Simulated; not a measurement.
# Graphene on SnS2: bands of a van der Waals stack, part 2 of 4

Wanted: the spectral function of graphene on SnS2 in each sheet's zone. Spin–orbit coupling is left out of the bands unless a step names it.

DFT, LDA, plane-wave PAW, default files, scalar-relativistic.

So far, work function, upper face (eV): step 2 (relaxation) 4.57.

## (3) Effective bands

The supercell folds the bands of 9 small cells together. Projecting each state on the small cell's wave vectors undoes that and gives the initial-state part of what angle-resolved photoemission maps, without matrix elements.

Contents of input.yaml:

```yaml
crystal:
  lattice:
    - [7.35984688, 0.0, 0.0]
    - [-3.67992344, 6.373814366, 0.0]
    - [0.0, 0.0, 20.272064295]
  atoms:
    - { symbol: C, position: [0.2221933859, 0.7778066141, 0.6483747258] }
    - { symbol: C, position: [0.2221933859, 0.4443867718, 0.6483747258] }
    - { symbol: C, position: [0.5556132282, 0.7778066141, 0.6483747258] }
    - { symbol: C, position: [0.2222219492, 0.1111109746, 0.6496903398] }
    - { symbol: C, position: [0.5555774601, 0.4444225399, 0.6493282453] }
    - { symbol: C, position: [0.8888890254, 0.7777780508, 0.6496903398] }
    - { symbol: C, position: [0.5555774601, 0.1111549203, 0.6493282453] }
    - { symbol: C, position: [0.8888450797, 0.4444225399, 0.6493282453] }
    - { symbol: C, position: [0.8888890254, 0.1111109746, 0.6496903398] }
    - { symbol: C, position: [0.1110570343, 0.5555285171, 0.6483533977] }
    - { symbol: C, position: [0.1110901458, 0.2221802916, 0.6493730425] }
    - { symbol: C, position: [0.4444714829, 0.5555285171, 0.6483533977] }
    - { symbol: C, position: [0.1110901458, 0.8889098542, 0.6493730425] }
    - { symbol: C, position: [0.4444428081, 0.2222214041, 0.649664831] }
    - { symbol: C, position: [0.7777785959, 0.5555571919, 0.649664831] }
    - { symbol: C, position: [0.4444714829, 0.8889429657, 0.6483533977] }
    - { symbol: C, position: [0.7777785959, 0.2222214041, 0.649664831] }
    - { symbol: C, position: [0.7778197084, 0.8889098542, 0.6493730425] }
    - { symbol: S, position: [0.3339481394, 0.1669740697, 0.4967397902] }
    - { symbol: S, position: [0.3333333333, 0.6666666667, 0.4971340805] }
    - { symbol: S, position: [0.8330259303, 0.1669740697, 0.4967397902] }
    - { symbol: S, position: [0.8330259303, 0.6660518606, 0.4967397902] }
    - { symbol: Sn, position: [0.1667988953, 0.3335977906, 0.4256269592] }
    - { symbol: Sn, position: [0.1667988953, 0.8332011047, 0.4256269592] }
    - { symbol: Sn, position: [0.6666666667, 0.3333333333, 0.4252973123] }
    - { symbol: Sn, position: [0.6664022094, 0.8332011047, 0.4256269592] }
    - { symbol: S, position: [0.0, 0.0, 0.354946485] }
    - { symbol: S, position: [0.0002963478, 0.5001481739, 0.354746776] }
    - { symbol: S, position: [0.4998518261, -0.0002963478, 0.354746776] }
    - { symbol: S, position: [0.4998518261, 0.5001481739, 0.354746776] }
kpoints:
  mp_grid: { grid: [6, 6, 1] }
scf:
  occupations: { method: fermi_dirac, width: 0.05 }
  n_extra_bands: 24
hamiltonian:
  xc: lda
  pseudopotentials: { kind: paw }
output:
  forces: true
  write_potential: true
  volumetric_format: []
  dos:
    projected:
      site_lists:
        upper: [0, 1, 2, 3, 4, 5, 6, 7, 8, 9, 10, 11, 12, 13, 14, 15, 16, 17]
        lower: [18, 19, 20, 21, 22, 23, 24, 25, 26, 27, 28, 29]
    de: 0.05
    e_range: [-30, 12]
    method: { smearing: { sigma: 0.15, scheme: gaussian } }
  eigenstates:
    kpoints:
      - [0.0, 0.0, 0.0]
      - [-0.125, 0.0625, 0.0]
      - [-0.25, 0.125, 0.0]
      - [-0.375, 0.1875, 0.0]
      - [-0.5, 0.25, 0.0]
      - [0.375, 0.3125, 0.0]
      # [... 29 more points ...]
      - [-0.125, -0.125, 0.0]
      - [-0.0625, -0.0625, 0.0]
    e_range: [-6.0, 4.0]
    unfold:
      supercell_matrix: [[3, 3, 0], [-3, 0, 0], [0, 0, 1]]
      layers: { axis: 3, edges: [0.019444, 0.573251, 0.984991] }
efield:
  axis: 3
  dipole_correction: true
```

Launch:

```
> dft run input.yaml --threads 4 --pin off --max-ram 20480MiB --backend cpu --events-out ev --progress --plain --runs-dir out
```

Numbers of over 12 decimals in the logs are rounded to 6 here.

What it wrote:

```text
[...]
Crystal: 30 atoms, lattice volume = 950.969 Å³
Basis set: ecut = 420 eV, 18583 PW (Γ)
Bands: 112, of which v1, the nominal top of the filled ones, is band 88 counted from 1 (87 counted from 0)
Symmetry: 6 space group operations
[...]
k-points: 7 of 36 (time reversal used)
[...]
SCF iter   1: F=—  HF=-34852.331539 eV  |F-HF|=—  |Δ(HF+E_count)|=         —  Δρ=5.41e-3  dr2=4.42e-1  ethr=1.77e-3  p=0.371 e·Å  D=7.05e-2 V/Å  ΔV_dip=-1.43 eV  dr2_dipole=1.02e-1  V_vac-E_F(+/−)=4.40/5.84 eV  ⟨swp⟩=7.9  Hψ=3682  notcnv=0  defer=45
[...]
SCF iter  11: F=-34852.199933 eV  HF=-34852.199933 eV  |F-HF|=3.42e-9  |Δ(HF+E_count)|=   2.55e-8  Δρ=6.18e-7  dr2=6.02e-9  ethr=5.68e-11  p=0.211 e·Å  D=4.02e-2 V/Å  ΔV_dip=-0.81 eV  dr2_dipole=1.45e-10  V_vac-E_F(+/−)=4.71/5.53 eV  ⟨swp⟩=26.6  Hψ=7581  notcnv=0
SCF 1 converged in 11 iterations: F = -34852.199933 eV  dr2 = 6.02e-9
[...]
NSCF: frozen V_eff on 37 k-points
efield: sawtooth ramp at fractional position 0.9522 (kept from the solve that this one continues, or follows in the run), width 0.1000; the density the first Hamiltonian is built on has a dipole p = 0.211 e·Å; the dipole correction subtracts the counter field D = 4.02e-2 V/Å, which shifts the + side's vacuum level by -0.81 eV against the − side's; the planar-averaged density in the ramp window peaks in size at 1.8e-7 e/Å³
[...]
SCF converged after 11 iterations
Free energy (F): -34852.199933 eV
[...]
Internal energy: -34852.188437 eV  (E = F + TS)
E sigma→0 (E₀):  -34852.194185 eV
Entropy (-TS):   -0.011496 eV (-0.383 meV/atom)
Fermi energy:    0.458592 eV
Dipole field:    D = 0.040162 V/Å  (p = 0.211069 e·Å, saw-weighted, corrected)
Work function:   Φ+ = 4.7128 eV   Φ− = 5.5269 eV
[...]
--- Forces (eV/Å), atoms counted from 1 ---
  atom   1  C      0.00575735    -0.00332401     0.03027182
  atom   2  C      0.00000000     0.00664801     0.03027182
  atom   3  C     -0.00575735    -0.00332401     0.03027182
  atom   4  C     -0.00416452    -0.00240438     0.04588673
  atom   5  C      0.00440048    -0.00254062     0.04596780
  atom   6  C      0.00000000     0.00480877     0.04588673
  atom   7  C      0.00000000     0.00508124     0.04596780
  atom   8  C     -0.00440048    -0.00254062     0.04596780
  atom   9  C      0.00416452    -0.00240438     0.04588673
  atom  10  C     -0.00491060    -0.00283514     0.04474056
  atom  11  C      0.00000000    -0.01669744     0.03556550
  atom  12  C      0.00491060    -0.00283514     0.04474056
  atom  13  C     -0.01446041     0.00834872     0.03556550
  atom  14  C      0.00486319     0.00280776     0.04257462
  atom  15  C      0.00000000    -0.00561553     0.04257462
  atom  16  C      0.00000000     0.00567028     0.04474056
  atom  17  C     -0.00486319     0.00280776     0.04257462
  atom  18  C      0.01446041     0.00834872     0.03556550
  atom  19  S     -0.00521756    -0.00301236    -0.04726534
  atom  20  S      0.00000000     0.00000000    -0.06404798
  atom  21  S      0.00521756    -0.00301236    -0.04726534
  atom  22  S     -0.00000000     0.00602472    -0.04726534
  atom  23  Sn    -0.00000000    -0.00309130    -0.03325268
  atom  24  Sn    -0.00267714     0.00154565    -0.03325268
  atom  25  Sn    -0.00000000     0.00000000    -0.03559191
  atom  26  Sn     0.00267714     0.00154565    -0.03325268
  atom  27  S     -0.00000000    -0.00000000    -0.09933966
  atom  28  S      0.00199057     0.00114926    -0.09770496
  atom  29  S     -0.00000000    -0.00229852    -0.09770496
  atom  30  S     -0.00199057     0.00114926    -0.09770496
  max |Σ_I F_I| component: 1.37e-3 eV/Å
--- Band table (eV; the first three rows and the last of 7) ---
  k-point 0: bands = [... 84 lower, -1.1953, -1.1953, 0.4542, 0.4542, 0.4689, 0.6342, 0.6342, 0.6378, ... 20 higher]
  k-point 1: bands = [... 84 lower, -1.2864, -1.1117, -0.2541, -0.2486, 0.5941, 0.7759, 0.7802, 1.5010, ... 20 higher]
  k-point 2: bands = [... 84 lower, -1.2171, -1.0747, -1.0129, -0.9882, 0.9540, 1.3899, 1.3904, 1.7840, ... 20 higher]
  k-point 6: bands = [... 84 lower, -1.4135, -1.2692, -1.1817, -1.1117, 1.6872, 1.6938, 1.7491, 1.7954, ... 20 higher]
```

Run time: 4.5 min. Hardware: 4 threads of Arm Neoverse V1, shared host; peak memory 4.1 GiB.

Reading the cycles: dr2 is the Hartree energy of the density residual (eV), the measure of convergence; HF is the Harris–Foulkes estimate of the energy, which meets the free energy F at convergence.

Numbers from this step:

```yaml
free_energy: -34852.1999 eV
energy_at_zero_smearing: -34852.1942 eV
smearing_term_ts: 0.01150 eV
fermi_energy: 0.4586 eV
zero_of_energy: Fermi level
share_of_occupied_states_in_no_projected_shell: 0.0055 of the occupied states in the window
dos_at_the_fermi_level: 1.439 states/eV/cell
work_function_upper_face: 4.713 eV
work_function_lower_face: 5.527 eV
```

A(k,E), total over k along the path and E. Zero: Fermi level.

Ten even steps from '0' (0.02 eV⁻¹) to '9' (2.70 eV⁻¹), each cell a mean:
```
441200100000000010111300000034
110300000000000000000210000001
002000000000000000000120000000
003000000000100000000034331000
022010000000000000000012345300
021321111100000010000023333430
232100000000100000000012101242
731000000000000000000110000137
720000000000000000011000000027
230000000000000000000000000132
021000000000000000000000000320
122100110000000000000000013411
866333222221111122344222355578
235433212233443211223335565532
001411111112531111101353332100
000221100039995211111433321100
222130000184127422223532101222
643122001651003631112221112456
122322125510000342014012233321
011124324400000334230014431000
001233345200000023640121111000
000012452000000031462110000000
```
Columns: k along the path (Å⁻¹) from 0 to 4.04; rows upwards: E (eV) from -5.7 to 3.44.

A(k,E), top over k along the path and E. Zero: Fermi level.

Ten even steps from '_' (0.00 eV⁻¹) to '@' (2.58 eV⁻¹), each cell a mean:
```
______..__________________________________::________________
______--__________________________________....______________
____::____________________________________..::______________
____::______________________________________------::..______
__::..________________________________________::::--==::____
__..______________________________________________....--::__
::--____________________________________________________--::
**______________________________________________________..**
==..____________________________________________________..==
..--____________________________________________________--..
__::..________________________________________________--::__
__....______________________________________________----____
____::________________________________________....----______
____::______________________________________..--==::..______
______--______________::==--________________--::..__________
______..____________::%%@@@@++____________::..______________
________--__________**==..::**--________..::________________
________....______==++______--++::______....________________
________..::____--==..________::==::____--__________________
__________::....::==__________--..==::--____________________
____________::::++..____________::..**==____________________
____________::==..______________--__--++::__________________
```
Columns: k along the path (Å⁻¹) from 0 to 4.04; rows upwards: E (eV) from -5.7 to 3.44.

A(k,E), bottom over k along the path and E. Zero: Fermi level.

Ten even steps from '_' (0.02 eV⁻¹) to '@' (2.12 eV⁻¹), each cell a mean:
```
++++::______..______..________..............__________..==++
::..________________________..____________________________::
__________________________..________________________________
________________________..__________________________________
________..________________________________________..________
______----::........____________......______::------::..____
____--..________________....________________..::..____::..__
..::::______________________________..__..::..________..::..
--..____________________..____________....______________..--
____________________________________________________________
____________________________________________________________
........__........____________________....__________........
@@%%++--------::::--::........::::::--++++--....::::--++%%@@
----======--::::::::--========--::::::--==--::..::==**++==--
__......::..::::....__..____..........__..--::..::--::....__
..............__..____________............::::----::::......
::::::..____....____..________..::--::::::----::..__..::::::
%%**==::________..::______________..........::......--++##%%
::------....__::::..__________..____________..::--====----::
__..::::::..::::..______________..__________..++++==....____
____..::----::....________________..______..::......::______
________..::..____________________....__..::..______________
```
Columns: k along the path (Å⁻¹) from 0 to 4.04; rows upwards: E (eV) from -5.7 to 3.44.

Peaks of A(k,E) at the labelled points: for each region the eleven nearest the zero at most, each over 6 % of that point's highest, and the highest may be left out; weight and spread sum the levels within three half widths or 0.3 eV, so near peaks share levels. Peaks of the spectral function, the first 40 of 42 rows:

| point | weight on | E (eV) | A (1/eV) | weight near the peak | rms spread of levels (eV) |
| --- | --- | --- | --- | --- | --- |
| K | total | -3.88 | 2.707 | 1.249 | 0.001 |
| K | total | -3.34 | 0.651 | 0.198 | 0.003 |
| K | total | -1.78 | 3.046 | 1.591 | 0.082 |
| K | total | 0.16 | 4.655 | 2.493 | 0.073 |
| K | total | 3.14 | 2.049 | 0.958 | 0.002 |
| K | top | 0.18 | 4.075 | 1.94 | 0.023 |
| K | bottom | -3.88 | 2.696 | 1.247 | 0.001 |
| K | bottom | -3.34 | 0.634 | 0.195 | 0.003 |
| K | bottom | -1.78 | 2.978 | 1.568 | 0.082 |
| K | bottom | 0 | 1.158 | 0.553 | 0.046 |
| K | bottom | 3.14 | 2.034 | 0.956 | 0.002 |
| Γ | total | -2.86 | 4.315 | 1.997 | 0 |
| Γ | total | -2.18 | 1.541 | 0.731 | 0.128 |
| Γ | total | 0 | 0.419 | 0.182 | 0.036 |
| Γ | total | 0.78 | 0.561 | 0.248 | 0 |
| Γ | total | 2.04 | 0.57 | 0.261 | 0 |
| Γ | top | -2.86 | 4.231 | 1.996 | 0 |
| Γ | bottom | -3.32 | 0.197 | 0.078 | 0.003 |
| Γ | bottom | -2.18 | 1.27 | 0.698 | 0.13 |
| Γ | bottom | 0 | 0.405 | 0.182 | 0.036 |
| Γ | bottom | 0.78 | 0.502 | 0.224 | 0 |
| Γ | bottom | 2.04 | 0.563 | 0.26 | 0 |
| Γ | bottom | 3.14 | 0.127 | 0.052 | 0.002 |
| M | total | -5.6 | 0.16 | 0.086 | 0.218 |
| M | total | -4.58 | 2.132 | 1 | 0.022 |
| M | total | -3.2 | 1.658 | 0.735 | 0.009 |
| M | total | -2.32 | 2.008 | 1.048 | 0.136 |
| M | total | -1.88 | 1.156 | 0.977 | 0.243 |
| M | total | 0.96 | 1.335 | 0.743 | 0.113 |
| M | total | 1.86 | 2.014 | 0.92 | 0 |
| M | total | 3.3 | 0.356 | 0.152 | 0 |
| M | top | -2.32 | 1.586 | 0.735 | 0.035 |
| M | top | -1.86 | 0.648 | 0.586 | 0.224 |
| M | top | 0.94 | 0.212 | 0.078 | 0.046 |
| M | top | 1.86 | 1.893 | 0.889 | 0 |
| M | bottom | -5.6 | 0.155 | 0.086 | 0.218 |
| M | bottom | -4.58 | 2.114 | 0.997 | 0.022 |
| M | bottom | -3.2 | 1.57 | 0.719 | 0.009 |
| M | bottom | -2.32 | 0.422 | 0.313 | 0.221 |
| M | bottom | -1.96 | 0.543 | 0.446 | 0.249 |

The DOS has structure finer than the step of the table below, so its rows give means over 2 eV, whole bins alone (the curve runs from -24.2 to 4.72 eV). Peaks (eV: height): total -22.1: 127, -12.5: 21.4, -1.8: 26.1; C 2p -7.2: 8.52, -6.5: 12.2, -6.0: 9.63, -4.6: 8.58; S 3p -3.4: 7.84, -1.8: 22.0, 1.2: 6.13; S 3s -12.5: 16.3; Sn 5p -13.1: 1.86, -3.8: 2.16, 3.6: 5.26, 4.2: 5.37.

The DOS by E, zero at the Fermi level; means over each step; 7 of 8 lines; values in states/eV/cell:

```
E (eV)  total    C 2p     S 3p    S 3s    Sn 5p     C 2s   Sn 5s
   -22   20.0  9.0e-5   0.0602  0.0450  0.00701   4.6e-6  9.8e-4
   -20  0.348  0.0184   2.4e-4  8.8e-5   1.4e-4    0.324  9.9e-6
   -18   2.85   0.735   7.5e-4  4.9e-4   4.7e-4     2.07  3.8e-5
   -16   2.83    1.17  0.00326  0.0379  0.00213     1.56  0.0218
   -14   6.55    1.41    0.131    2.27    0.681     1.52   0.500
   -12   7.45    2.10   0.0342    3.59    0.558    0.998  0.0824
   -10   3.16    2.42   5.0e-4  1.7e-4   8.5e-5    0.716  1.4e-4
    -8   7.92    4.20     1.16   0.412   0.0189    0.535    1.52
    -6   11.2    7.12     2.13   0.412    0.855    0.266   0.271
    -4   12.6    4.98     5.47   0.294     1.61   0.0614  0.0533
    -2   12.7    3.06     9.09  0.0657    0.278  0.00209  0.0245
     0   2.54   0.609     1.06  0.0221   0.0570   1.5e-4   0.658
     2   5.59    2.95     1.24   0.104    0.316   2.6e-4   0.728
```

Simulated valence spectra by photon energy, shown to 13 eV, since a deeper line would dwarf them at some energies; the 100 % can be that line's tail at the edge; this run's widths, added to any smearing of the DOS itself: Gaussian 0.35 eV, Lorentzian 0.05 eV. Intensity against binding energy, zero at the Fermi level; values in % of the maximum within 13 eV:

```csv
binding energy (eV),21.2 eV,100 eV,400 eV,1486.7 eV,5950 eV
-1.0,0.174,0.176,0.151,0.0717,0.0380
-0.5,0.254,0.250,0.216,0.102,0.0628
0.0,0.881,0.824,1.08,0.745,1.01
0.5,7.99,7.18,1.73,0.368,0.199
1.0,12.5,11.2,3.69,0.930,0.292
1.5,37.7,33.1,43.4,16.0,4.09
2.0,48.2,42.0,75.5,29.2,8.30
2.5,52.7,46.6,36.9,13.9,5.49
3.0,46.5,41.3,25.6,10.6,5.92
3.5,64.1,57.0,41.9,19.3,12.0
4.0,56.4,50.6,36.4,17.5,11.9
4.5,70.0,64.9,33.2,14.7,10.3
5.0,60.7,56.3,29.8,13.8,9.84
5.5,64.7,61.9,30.3,13.3,9.51
6.0,88.5,84.8,29.6,11.5,9.67
6.5,96.3,97.2,34.3,14.6,15.7
7.0,64.7,68.3,25.3,9.99,10.9
7.5,52.0,56.9,27.4,14.6,18.5
8.0,51.0,62.1,36.1,20.0,26.8
8.5,31.4,43.4,32.1,19.7,28.4
9.0,31.5,40.5,16.8,4.15,2.50
9.5,26.5,39.1,18.5,4.22,1.55
10.0,34.1,49.5,22.9,5.11,1.77
10.5,22.8,38.5,20.3,4.81,1.70
11.0,17.5,38.5,21.9,5.37,1.96
11.5,-,49.9,28.8,7.28,2.83
12.0,-,52.4,37.1,16.3,11.9
12.5,-,51.5,98.3,98.2,98.1
```

Maxima picked by a test of local sharpness, so broad peaks and shoulders can be missing; peaks within 0.45 eV of a curve's cut are left out. Valence peaks, by row, the first 40 of 64 rows:

```csv
photon energy (eV),binding energy (eV),height (% of the maximum within 13 eV),main shell,its share (%)
21.2,10,34.64,C 2p,93.37
21.2,9.25,33.44,C 2p,93.42
21.2,8.65,39.75,C 2p,92.27
21.2,7.9,54.61,C 2p,93.95
21.2,7.15,70.81,C 2p,96.64
21.2,6.4,100,C 2p,97.72
21.2,5.2,72.87,C 2p,92.42
21.2,4.5,70.93,C 2p,92.25
21.2,3.45,64.42,C 2p,87.3
21.2,2.55,53.23,C 2p,87.31
21.2,1.85,51.69,C 2p,63.78
21.2,0.75,15,C 2p,98.63
100,22.1,111.2,Sn 4d,99.58
100,18.8,63.93,C 2s,94.51
100,18.35,62.89,C 2s,90.59
100,17.85,62.77,C 2s,87.07
100,17.2,63.29,C 2s,83.57
100,16.55,64.52,C 2s,80.62
100,15.7,66.82,C 2s,77.68
100,14.8,69.16,C 2s,73.97
100,13.95,80.41,C 2s,74.2
100,7.9,66.27,C 2p,69.37
100,7.15,75.74,C 2p,80.93
100,6.45,100,C 2p,87.42
100,5.2,68.05,C 2p,88.63
100,4.55,65.84,C 2p,88.79
400,22.1,1394,Sn 4d,99.85
400,18.8,53.4,C 2s,97.87
400,17.85,48.96,C 2s,96.58
400,17.2,47.73,C 2s,95.86
400,16.55,47.28,C 2s,95.16
400,15.7,47.64,C 2s,94.25
400,14.8,58.03,C 2s,76.26
400,13.95,69.78,C 2s,73.96
400,12.45,100,S 3s,70.29
400,7.95,36.67,C 2s,43.47
400,6.45,35.25,C 2p,39.91
400,5.2,33.75,S 3p,47.22
400,3.45,42.04,S 3p,67.65
400,1.85,81.52,S 3p,90.78
```

[end of part 2 of 4]

[Logs are printed without paths, hosts, clocks, repeated set-up lines and the standing remarks that a program may print on its own settings, such as how far it seeks lower states.]

[Hosts, paths, dates, database ids (printed as entryN), source tags and the programs' standing remarks are cut or masked in the printed files.]

[Maps of the electrostatic potential energy from the program leave out the sawtooth potential of an applied field or a dipole correction, so their vacuum need not be flat; work functions include it.]
